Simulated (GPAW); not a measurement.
**NbRu (Pm-3m): the Ru L₃ absorption edge**

Aim: the near-edge shape at the Ru L₃ edge of NbRu (Pm-3m), and what the core hole does to it.

Method: X-ray absorption from dipole matrix elements to empty bands, plane-wave PAW LDA, in GPAW 26.7.0.

## (1) Starting point

The structure is cubic, space group Pm-3m (No. 221). The conventional cell has a = 3.184 Å, b = 3.184 Å, c = 3.184 Å, α = 90.00°, β = 90.00°, γ = 90.00°. Nearest to Ru lie 8 Nb at 2.76 Å. Nearest to Nb lie 8 Ru at 2.76 Å. Farther neighbours are not listed.

As a file:

```cif
data_structure
_symmetry_space_group_name_H-M 'P 1'
_symmetry_Int_Tables_number 1
_cell_length_a 3.1840
_cell_length_b 3.1840
_cell_length_c 3.1840
_cell_angle_alpha 90.000
_cell_angle_beta 90.000
_cell_angle_gamma 90.000
_cell_volume 32.28
loop_
_atom_site_label
_atom_site_type_symbol
_atom_site_fract_x
_atom_site_fract_y
_atom_site_fract_z
_atom_site_occupancy
Ru1 Ru 0.50000 0.50000 0.50000 1
Nb2 Nb 0.00000 0.00000 0.00000 1
```

## (2) The field without a hole

The ground state comes first: it tells whether the system has a gap, which decides how the excited electron is treated.

Contents of scf.py:

```python
import numpy as np
from ase import Atoms
from ase.parallel import parprint, paropen
from gpaw import GPAW, PW, FermiDirac, Mixer, MixerDif, setup_paths
from gpaw.test import gen
setup_paths.insert(0, '.')
gen('Ru', name='nch2p', xcname='LDA', corehole=(2, 1, 0), write_xml=True)
from gpaw.mpi import world
world.barrier()

atoms = Atoms('RuNb',
    cell=[[3.184, 0, 0],
     [0, 3.184, 0],
     [0, 0, 3.184]],
    scaled_positions=[[0.5, 0.5, 0.5],
     [0, 0, 0]],
    pbc=True)
atoms.calc = calc = GPAW(legacy_gpaw=True, mode=PW(430), xc='LDA', setups={0: 'nch2p'},
    kpts={'size': (8, 8, 8), 'gamma': True}, occupations=FermiDirac(0.05),
    charge=0, mixer=Mixer(0.1, 5, 50), maxiter=150,
    convergence={'density': 0.0001}, txt='scf.txt')
energy = atoms.get_potential_energy() + calc.get_reference_energy()
ef = calc.get_fermi_level()
out = dict(energy=energy, fermi=ef, forces=atoms.get_forces().tolist())
parprint(f'all-electron energy {energy:.4f} eV, Fermi level {ef:.4f} eV')
ev = np.array([[calc.get_eigenvalues(k, s) for k in range(len(calc.get_ibz_k_points()))] for s in range(calc.get_number_of_spins())])
out['homo'], out['lumo'], out['counts'] = ev[ev < ef].max(), ev[ev > ef].min(), sorted(set((ev < ef).sum((0, 2)).tolist()))
out['filled'] = (ev[:, 0] < ef).sum(1).tolist()
import json
with paropen('out.json', 'w') as f:
    json.dump(out, f)
```

Launch:

```sh
> OMP_NUM_THREADS=1 mpirun -n 4 gpaw python scf.py
```

Numbers of over 12 decimals in the logs are rounded to 6 here.

Output:

```text
Input parameters:
  convergence: {density: 0.0001}
  kpts: {gamma: True,
         size: (8, 8, 8)}
  maxiter: 150
  mixer: {backend: pulay,
          beta: 0.1,
          method: separate,
          nmaxold: 5,
          weight: 50}
  mode: {ecut: 430.0,
         name: pw}
  occupations: {fixmagmom: False,
                name: fermi-dirac,
                width: 0.05}
  setups: {0: nch2p}

Initialize ...

[... PAW data sets ...]

Reference energy: -226918.945014  # eV

Spin-paired calculation

[... convergence settings ...]
Symmetries present (total): 48
  [... symmetry matrices ...]

512 k-points: 8 x 8 x 8 Monkhorst-Pack grid + [1/16,1/16,1/16]
35 k-points in the irreducible part of the Brillouin zone
       k-points in crystal coordinates                weights
   0:     0.00000000    0.00000000    0.00000000          1/512
   1:     0.12500000    0.00000000    0.00000000          6/512
   2:     0.12500000    0.12500000    0.00000000         12/512
   3:     0.12500000    0.12500000    0.12500000          8/512
   4:     0.25000000    0.00000000    0.00000000          6/512
   5:     0.25000000    0.12500000    0.00000000         24/512
   6:     0.25000000    0.12500000    0.12500000         24/512
   7:     0.25000000    0.25000000    0.00000000         12/512
   8:     0.25000000    0.25000000    0.12500000         24/512
   9:     0.25000000    0.25000000    0.25000000          8/512
          ...
  34:     0.50000000    0.50000000    0.50000000          1/512

Wave functions: Plane wave expansion
  Cutoff energy: 430.000 eV
  Number of coefficients (min, max): 619, 672
  Pulay-stress correction: 0.000000 eV/Ang^3 (de/decut=0.000000)
  Using FFTW library
  Wavefunction extrapolation:
    Improved wavefunction reuse through dual PAW basis

Occupation numbers: Fermi-Dirac:
  width: 0.0500  # eV

Eigensolver
   Davidson(niter=2)

Densities:
  Coarse grid: 16*16*16 grid
  Fine grid: 32*32*32 grid
  Total Charge: 0.000000

Density mixing:
  Method: separate
  Backend: pulay
  Linear mixing parameter: 0.1
  old densities: 5
  Width of damping distribution: 1.1
  Damping of long wavelength oscillations: 50

[... Hamiltonian set-up ...]
Number of atoms: 2
Number of atomic orbitals: 26
Number of bands in calculation: 22
Number of valence electrons: 29
Bands to converge: occupied

... initialized

Initializing position-dependent things.

Density initialized from atomic densities
Creating initial wave functions:
  22 bands from LCAO basis set

Positions:
   0 Ru     1.592000    1.592000    1.592000    ( 0.0000,  0.0000,  0.0000)
   1 Nb     0.000000    0.000000    0.000000    ( 0.0000,  0.0000,  0.0000)

Unit cell:
           periodic     x           y           z      points  spacing
  1. axis:    yes    3.184000    0.000000    0.000000    16     0.1990
  2. axis:    yes    0.000000    3.184000    0.000000    16     0.1990
  3. axis:    yes    0.000000    0.000000    3.184000    16     0.1990

  Lengths:   3.184000   3.184000   3.184000
  Angles:   90.000000  90.000000  90.000000

Effective grid spacing dv^(1/3) = 0.1990

iter:   1   -24.143223
iter:   2   -23.643491   -1.65  -1.19
iter:   3   -22.792979   -0.67  -1.25
iter:   4   -22.659186   -2.96  -1.78
iter:   5   -23.803037   -1.29  -1.89
iter:   6   -22.566269   -1.22  -1.41
iter:   7   -22.537804   -2.04  -2.14
iter:   8   -22.538009   -3.71  -2.88
iter:   9   -22.536187c  -3.68  -2.82
iter:  10   -22.536786c  -4.39  -3.25
iter:  11   -22.536078c  -4.36  -3.02
iter:  12   -22.536078c  -6.02  -3.91
iter:  13   -22.536099c  -6.09  -3.97
iter:  14   -22.536077c  -5.50  -3.71
iter:  15   -22.536074c  -7.10  -4.32c
iter:  16   -22.536074c  -8.04c -5.04c

Converged after 16 iterations.

Dipole moment: (-0.000000, -0.000000, -0.000000) |e|*Ang

Energy contributions relative to reference atoms: (reference = -226918.945014)

Kinetic:        -10.214701
Potential:       +0.841599
External:        +0.000000
XC:             -12.850127
Entropy (-ST):   -0.031794
Local:           -0.296948
SIC:             +0.000000
--------------------------
Free energy:    -22.551971
Extrapolated:   -22.536074

Showing only first 2 kpts
 Kpt  Band  Eigenvalues  Occupancy
  0    12     10.15250    2.00000
  0    13     10.15250    2.00000
  0    14     13.19229    0.00000
  0    15     13.19229    0.00000

  1    12     10.13139    2.00000
  1    13     10.26211    2.00000
  1    14     12.83565    0.00023
  1    15     13.32220    0.00000

Fermi level: 12.38194

No gap
No difference between direct/indirect transitions

Forces in eV/Ang:
  0 Ru   -0.00000   -0.00000    0.00000
  1 Nb   -0.00000    0.00000    0.00000
Scalar-relativistic atomic LDA calculation for Ru (Ruthenium, Z=44)
Core hole in 2p state (2p occupation: 6.0)
750 radial gridpoints.
|------------------------------------------------|
|------------------------------------------------|
[... the atom generator's iteration count ...]

Energy contributions:
-------------------------
Kinetic:    +4674.876294
XC:          -128.825660
Potential:  -9070.752715
-------------------------
Total:      -4524.702080

state      eigenvalue         ekin         rmax
-----------------------------------------------
1s^2.0 :  -804.433483  1020.166156        0.022
2s^2.0 :  -115.720814   207.969246        0.123
2p^6.0 :  -103.782336   199.798902        0.098
3s^2.0 :   -20.358869    56.049526        0.362
3p^6.0 :   -16.424550    52.021510        0.355
3d^10.0:   -10.050836    46.389865        0.301
4s^2.0 :    -2.807098    13.440031        0.913
4p^6.0 :    -1.710171    10.966694        0.981
4d^7.0 :    -0.198508     5.388743        1.215
5s^1.0 :    -0.165642     1.283890        2.718
5p^0.0 :    -0.037961     0.524489        3.837
-----------------------------------------------
(units: Bohr and Hartree)

Generating PAW setup
Kinetic energy of the core from tauc = 4641.861885657562
Cutoffs:
rc(s)=2.420
rc(p)=2.430
rc(d)=2.370
rc(vbar)=2.420
rc(comp)=2.330
rc(nct)=2.430

Kinetic energy of the core states: 4543.190974
Charge: 0.0
Core electrons: 28.0
Valence electrons: 16.0
Pseudo-core charge: 0.000090
Shape function alpha=1.842
Pseudo-electron charge 6.840372
state    eigenvalue         norm
--------------------------------
4s(2) :    -2.807098     0.265815
5s(1) :    -0.165642     1.006927
4p(6) :    -1.710171     0.232766
5p(0) :    -0.037961     0.989362
4d(7) :    -0.198508     0.557875
*d    :     0.801492
--------------------------------

Diagonalizing with gridspacing h=0.050

state   all-electron     PAW
-------------------------------
4s:      -2.807098    -2.807664
4p:      -1.710171    -1.710635
4d:      -0.198508    -0.199753
*f:                    0.068975
-------------------------------
all-electron energy -226941.4811 eV, Fermi level 12.3819 eV
```

Elapsed: 5.4 s, on 4 MPI ranks of Arm Neoverse V2, shared host; peak memory 0.17 GiB; 21 s of CPU time.

The mesh shows no gap, so the system is treated as a metal and the core electron is put at the Fermi level (neutral cell).

## (3) Spectrum without a core hole, Ru atom 1

This cheap baseline ignores the attraction of the hole: it shows the absorber's empty states as they are in the ground state. The data set with a hole of occupation 0 only carries the core orbital.

The absorber has 8 Nb at 2.76 Å and 6 Ru at 3.18 Å (cube and octahedron, as in bcc, site symmetry m-3m).

Contents of xas.py:

```python
import numpy as np
from ase import Atoms
from ase.parallel import parprint, paropen
from gpaw import GPAW, PW, FermiDirac, Mixer, MixerDif, setup_paths
from gpaw.test import gen
setup_paths.insert(0, '.')
gen('Ru', name='nch2p', xcname='LDA', corehole=(2, 1, 0), write_xml=True)
from gpaw.mpi import world
world.barrier()

atoms = Atoms('RuNb',
    cell=[[3.184, 0, 0],
     [0, 3.184, 0],
     [0, 0, 3.184]],
    scaled_positions=[[0.5, 0.5, 0.5],
     [0, 0, 0]],
    pbc=True)
atoms.calc = calc = GPAW(legacy_gpaw=True, mode=PW(430), xc='LDA', setups={0: 'nch2p'},
    kpts={'size': (11, 11, 11), 'gamma': True}, occupations=FermiDirac(0.1),
    charge=0, mixer=Mixer(0.1, 5, 50), maxiter=150,
    convergence={'density': 0.0001}, txt='scf.txt')
energy = atoms.get_potential_energy() + calc.get_reference_energy()
ef = calc.get_fermi_level()
out = dict(energy=energy, fermi=ef, forces=atoms.get_forces().tolist())
parprint(f'all-electron energy {energy:.4f} eV, Fermi level {ef:.4f} eV')
ev = np.array([[calc.get_eigenvalues(k, s) for k in range(len(calc.get_ibz_k_points()))] for s in range(calc.get_number_of_spins())])
out['homo'], out['lumo'], out['counts'] = ev[ev < ef].max(), ev[ev > ef].min(), sorted(set((ev < ef).sum((0, 2)).tolist()))
out['filled'] = (ev[:, 0] < ef).sum(1).tolist()

from ase.units import Ha
from gpaw.xas import dipole_matrix_elements
nb = int(calc.get_number_of_electrons() / 2) + 33
top = nb
nscf = calc.fixed_density(kpts={'size': (8, 8, 8), 'gamma': True},
    convergence={'eigenstates': 1.0}, txt='nscf.txt')
nscf.diagonalize_full_hamiltonian(nbands=nb)
cell = atoms.cell.array
ops = [cell.T @ U.T @ np.linalg.inv(cell.T) for U in nscf.wfs.kd.symmetry.op_scc]
E = np.arange(-25, 34, 0.1)
fwhm = np.interp(E, [4, 25], [2, 3.5])
Y, X, zero, highest = 0, 0, 1e9, 1e9
for spin in range(nscf.get_number_of_spins()):
    wfs = nscf.wfs
    A = dipole_matrix_elements(wfs.setups[0])
    eps = np.zeros((wfs.kd.nibzkpts, nb))
    d = np.zeros((3, A.shape[1], wfs.kd.nibzkpts, nb), complex)
    for kpt in wfs.kpt_u:
        if kpt.s == spin and 0 in kpt.P_ani:
            eps[kpt.k] = kpt.eps_n * Ha
            d[:, :, kpt.k] = (kpt.weight * wfs.nspins / 2) ** 0.5 * np.inner(A, kpt.P_ani[0])
    world.sum(eps)
    world.sum(d)
    T = np.einsum('amkn,bmkn->abkn', d, d.conj()).real
    T = sum(np.einsum('ai,ijkn,bj->abkn', R, T, R) for R in ops) / len(ops)
    empty = eps > ef
    zero, highest = min(zero, eps[empty].min()), min(highest, eps[:, top - 1].min())
    lines = [(eps, T, empty)] if spin == 0 else lines + [(eps, T, empty)]
for eps, T, empty in lines:
    f = np.einsum('aakn->akn', T).reshape(3, -1)
    x = eps.ravel() - zero
    w = np.interp(x, E, fwhm) / 2.35482
    g = np.exp(-0.5 * ((E[:, None] - x) / w) ** 2) / (w * (2 * np.pi) ** 0.5)
    Y = Y + (f * empty.ravel()) @ g.T
    X = X + (f * ~empty.ravel()) @ g.T
out.update(E=E.round(2).tolist(), xas=Y.tolist(), xes=X.tolist(), zero=zero, valid=highest - zero, nk=len(eps), nb=nb)
for i in range(0, len(E), 10):
    parprint(f'{E[i]:7.2f}', *(f'{v:10.3e}' for v in Y[:, i]))
import json
with paropen('out.json', 'w') as f:
    json.dump(out, f)
```

Launch:

```sh
> OMP_NUM_THREADS=1 mpirun -n 4 gpaw python xas.py
```

Output:

```text
Input parameters:
  convergence: {density: 0.0001}
  kpts: {gamma: True,
         size: (11, 11, 11)}
  maxiter: 150
  mixer: {backend: pulay,
          beta: 0.1,
          method: separate,
          nmaxold: 5,
          weight: 50}
  mode: {ecut: 430.0,
         name: pw}
  occupations: {fixmagmom: False,
                name: fermi-dirac,
                width: 0.1}
  setups: {0: nch2p}

Initialize ...

[...]
*d    :     0.801492
--------------------------------

Diagonalizing with gridspacing h=0.050

state   all-electron     PAW
-------------------------------
4s:      -2.807098    -2.807664
4p:      -1.710171    -1.710635
4d:      -0.198508    -0.199753
*f:                    0.068975
-------------------------------
all-electron energy -226941.5009 eV, Fermi level 12.3530 eV
[...]
32.00  6.595e-06  6.595e-06  6.595e-06
  33.00  6.686e-06  6.686e-06  6.686e-06
[key lines of the parts left out:]
Converged after 17 iterations.
Dipole moment: (-0.000000, -0.000000, -0.000000) |e|*Ang
Free energy:    -22.605199
Fermi level: 12.35300
```

Run time: 12 s. Hardware: 4 MPI ranks; peak memory 0.23 GiB.

The Ru L₃ spectrum, Ru atom 1, no core hole (energy from the lowest empty level; intensity scaled to a mean of 1 over the first 20 eV):

```
E (eV)  intensity
  -2.0       0.08
  -1.5       0.31
  -1.0       0.86
  -0.5       1.85
   0.0       2.96
   0.5       3.64
   1.0       3.61
   1.5       3.02
   2.0       2.37
   2.5       1.91
   3.0       1.59
   3.5       1.27
   4.0       0.96
   4.5       0.72
   5.0       0.58
   5.5       0.51
   6.0       0.48
   6.5       0.45
   7.0       0.41
   7.5       0.37
   8.0       0.36
   8.5       0.38
   9.0       0.44
   9.5       0.54
  10.0       0.65
  10.5       0.73
  11.0       0.78
  11.5       0.80
  12.0       0.82
  12.5       0.84
  13.0       0.86
  13.5       0.88
  14.0       0.89
  14.5       0.89
  15.0       0.86
  15.5       0.80
  16.0       0.72
  16.5       0.64
  17.0       0.60
  17.5       0.59
  18.0       0.61
  18.5       0.63
  19.0       0.64
  19.5       0.62
  20.0       0.58
  20.5       0.54
  21.0       0.51
  21.5       0.51
  22.0       0.54
  22.5       0.58
  23.0       0.63
  23.5       0.66
  24.0       0.68
  24.5       0.68
  25.0       0.66
  25.5       0.64
  26.0       0.62
  26.5       0.61
  27.0       0.60
  27.5       0.60
  28.0       0.60
  28.5       0.59
  29.0       0.57
  29.5       0.56
  30.0       0.55
  30.5       0.56
  31.0       0.58
  31.5       0.61
  32.0       0.63
```

Main maxima below 30 eV (height): 0.8 eV (3.72), 14.2 eV (0.89) and 24.2 eV (0.68). At an L edge the dipole rule selects empty d (and weakly s) states on the absorber, and the strong line at the onset measures the empty part of its d band.

The same matrix elements for filled bands give the Ru L₃ emission of Ru atom 1 (ground-state approximation; energy from the lowest empty level, largest value 1):

```
E (eV)  emission
-24.00      0.00
-23.25      0.00
-22.50      0.00
-21.75      0.00
-21.00      0.00
-20.25      0.00
-19.50      0.00
-18.75      0.00
-18.00      0.00
-17.25      0.00
-16.50      0.00
-15.75      0.00
-15.00      0.00
-14.25      0.00
-13.50      0.00
-12.75      0.00
-12.00      0.00
-11.25      0.00
-10.50      0.00
 -9.75      0.00
 -9.00      0.00
 -8.25      0.00
 -7.50      0.00
 -6.75      0.03
 -6.00      0.13
 -5.25      0.35
 -4.50      0.64
 -3.75      0.90
 -3.00      1.00
 -2.25      0.87
 -1.50      0.58
 -0.75      0.32
  0.00      0.18
  0.75      0.07
  1.50      0.02
  2.25      0.00
  3.00      0.00
```

Emission maxima: -3.0 eV (1.00).

## (4) Supercell without a hole, the energy reference

The photon energy needs a difference of total energies, so the cell and mesh of the coming hole run are first run without a hole.

Edit scf.py of step 2 so:

```diff
@@ -10,11 +10,27 @@
 
-atoms = Atoms('RuNb',
-    cell=[[3.184, 0, 0],
-     [0, 3.184, 0],
-     [0, 0, 3.184]],
-    scaled_positions=[[0.5, 0.5, 0.5],
-     [0, 0, 0]],
+atoms = Atoms('Ru9Nb9',
+    cell=[[3.184, 0, 6.368],
+     [-6.368, 3.184, 0],
+     [0, -6.368, 3.184]],
+    scaled_positions=[[0.38888889, 0.94444444, 0.72222222],
+     [0.83333333, 0.16666667, 0.83333333],
+     [0.72222222, 0.61111111, 0.05555556],
+     [0.61111111, 0.05555556, 0.27777778],
+     [0.27777778, 0.38888889, 0.94444444],
+     [0.5, 0.5, 0.5],
+     [0.16666667, 0.83333333, 0.16666667],
+     [0.05555556, 0.27777778, 0.38888889],
+     [0.94444444, 0.72222222, 0.61111111],
+     [0, 0, 0],
+     [0.44444444, 0.22222222, 0.11111111],
+     [0.33333333, 0.66666667, 0.33333333],
+     [0.22222222, 0.11111111, 0.55555556],
+     [0.88888889, 0.44444444, 0.22222222],
+     [0.11111111, 0.55555556, 0.77777778],
+     [0.77777778, 0.88888889, 0.44444444],
+     [0.66666667, 0.33333333, 0.66666667],
+     [0.55555556, 0.77777778, 0.88888889]],
     pbc=True)
 atoms.calc = calc = GPAW(legacy_gpaw=True, mode=PW(430), xc='LDA', setups={0: 'nch2p'},
-    kpts={'size': (8, 8, 8), 'gamma': True}, occupations=FermiDirac(0.05),
+    kpts={'size': (4, 4, 4), 'gamma': True}, occupations=FermiDirac(0.1),
     charge=0, mixer=Mixer(0.1, 5, 50), maxiter=150,
```

Launch:

```sh
> OMP_NUM_THREADS=1 mpirun -n 4 gpaw python scf.py
```

Output:

```text
Input parameters:
  convergence: {density: 0.0001}
  kpts: {gamma: True,
         size: (4, 4, 4)}
  maxiter: 150
  mixer: {backend: pulay,
          beta: 0.1,
          method: separate,
          nmaxold: 5,
          weight: 50}
  mode: {ecut: 430.0,
         name: pw}
  occupations: {fixmagmom: False,
                name: fermi-dirac,
                width: 0.1}
  setups: {0: nch2p}

Initialize ...

[...]
5s(1) :    -0.165642     1.006927
4p(6) :    -1.710171     0.232766
5p(0) :    -0.037961     0.989362
4d(7) :    -0.198508     0.557875
*d    :     0.801492
--------------------------------

Diagonalizing with gridspacing h=0.050

state   all-electron     PAW
-------------------------------
4s:      -2.807098    -2.807664
4p:      -1.710171    -1.710635
4d:      -0.198508    -0.199753
*f:                    0.068975
-------------------------------
all-electron energy -2042473.4864 eV, Fermi level 12.3459 eV
[key lines of the parts left out:]
Converged after 19 iterations.
Dipole moment: (-0.000000, -0.000000, 0.000000) |e|*Ang
Free energy:   -203.430074
Fermi level: 12.34593
```

Wall time 6.6 min (4 MPI ranks); peak memory 0.61 GiB.

Reference energy: -2042473.486 eV with the cores included.

(Part 1 of 3 ends here.)

[Banner, clock and machine lines of the logs are left out without a mark of their own.]

[Logs are printed without paths, hosts, clocks, repeated set-up lines and the standing remarks that a program may print on its own settings, such as how far it seeks lower states.]

[Hosts, paths, dates, database ids (printed as entryN), source tags and the programs' standing remarks are cut or masked in the printed files.]

[Lists of maxima count a maximum above −3 eV only where it reaches 4 % of the highest in the window and stands out from its surroundings by 2 % of it (1.5 % where it reaches 55 %); shoulders and weaker maxima are passed over, and of the rest the first, up to two pre-edge ones and the few strongest are named.]
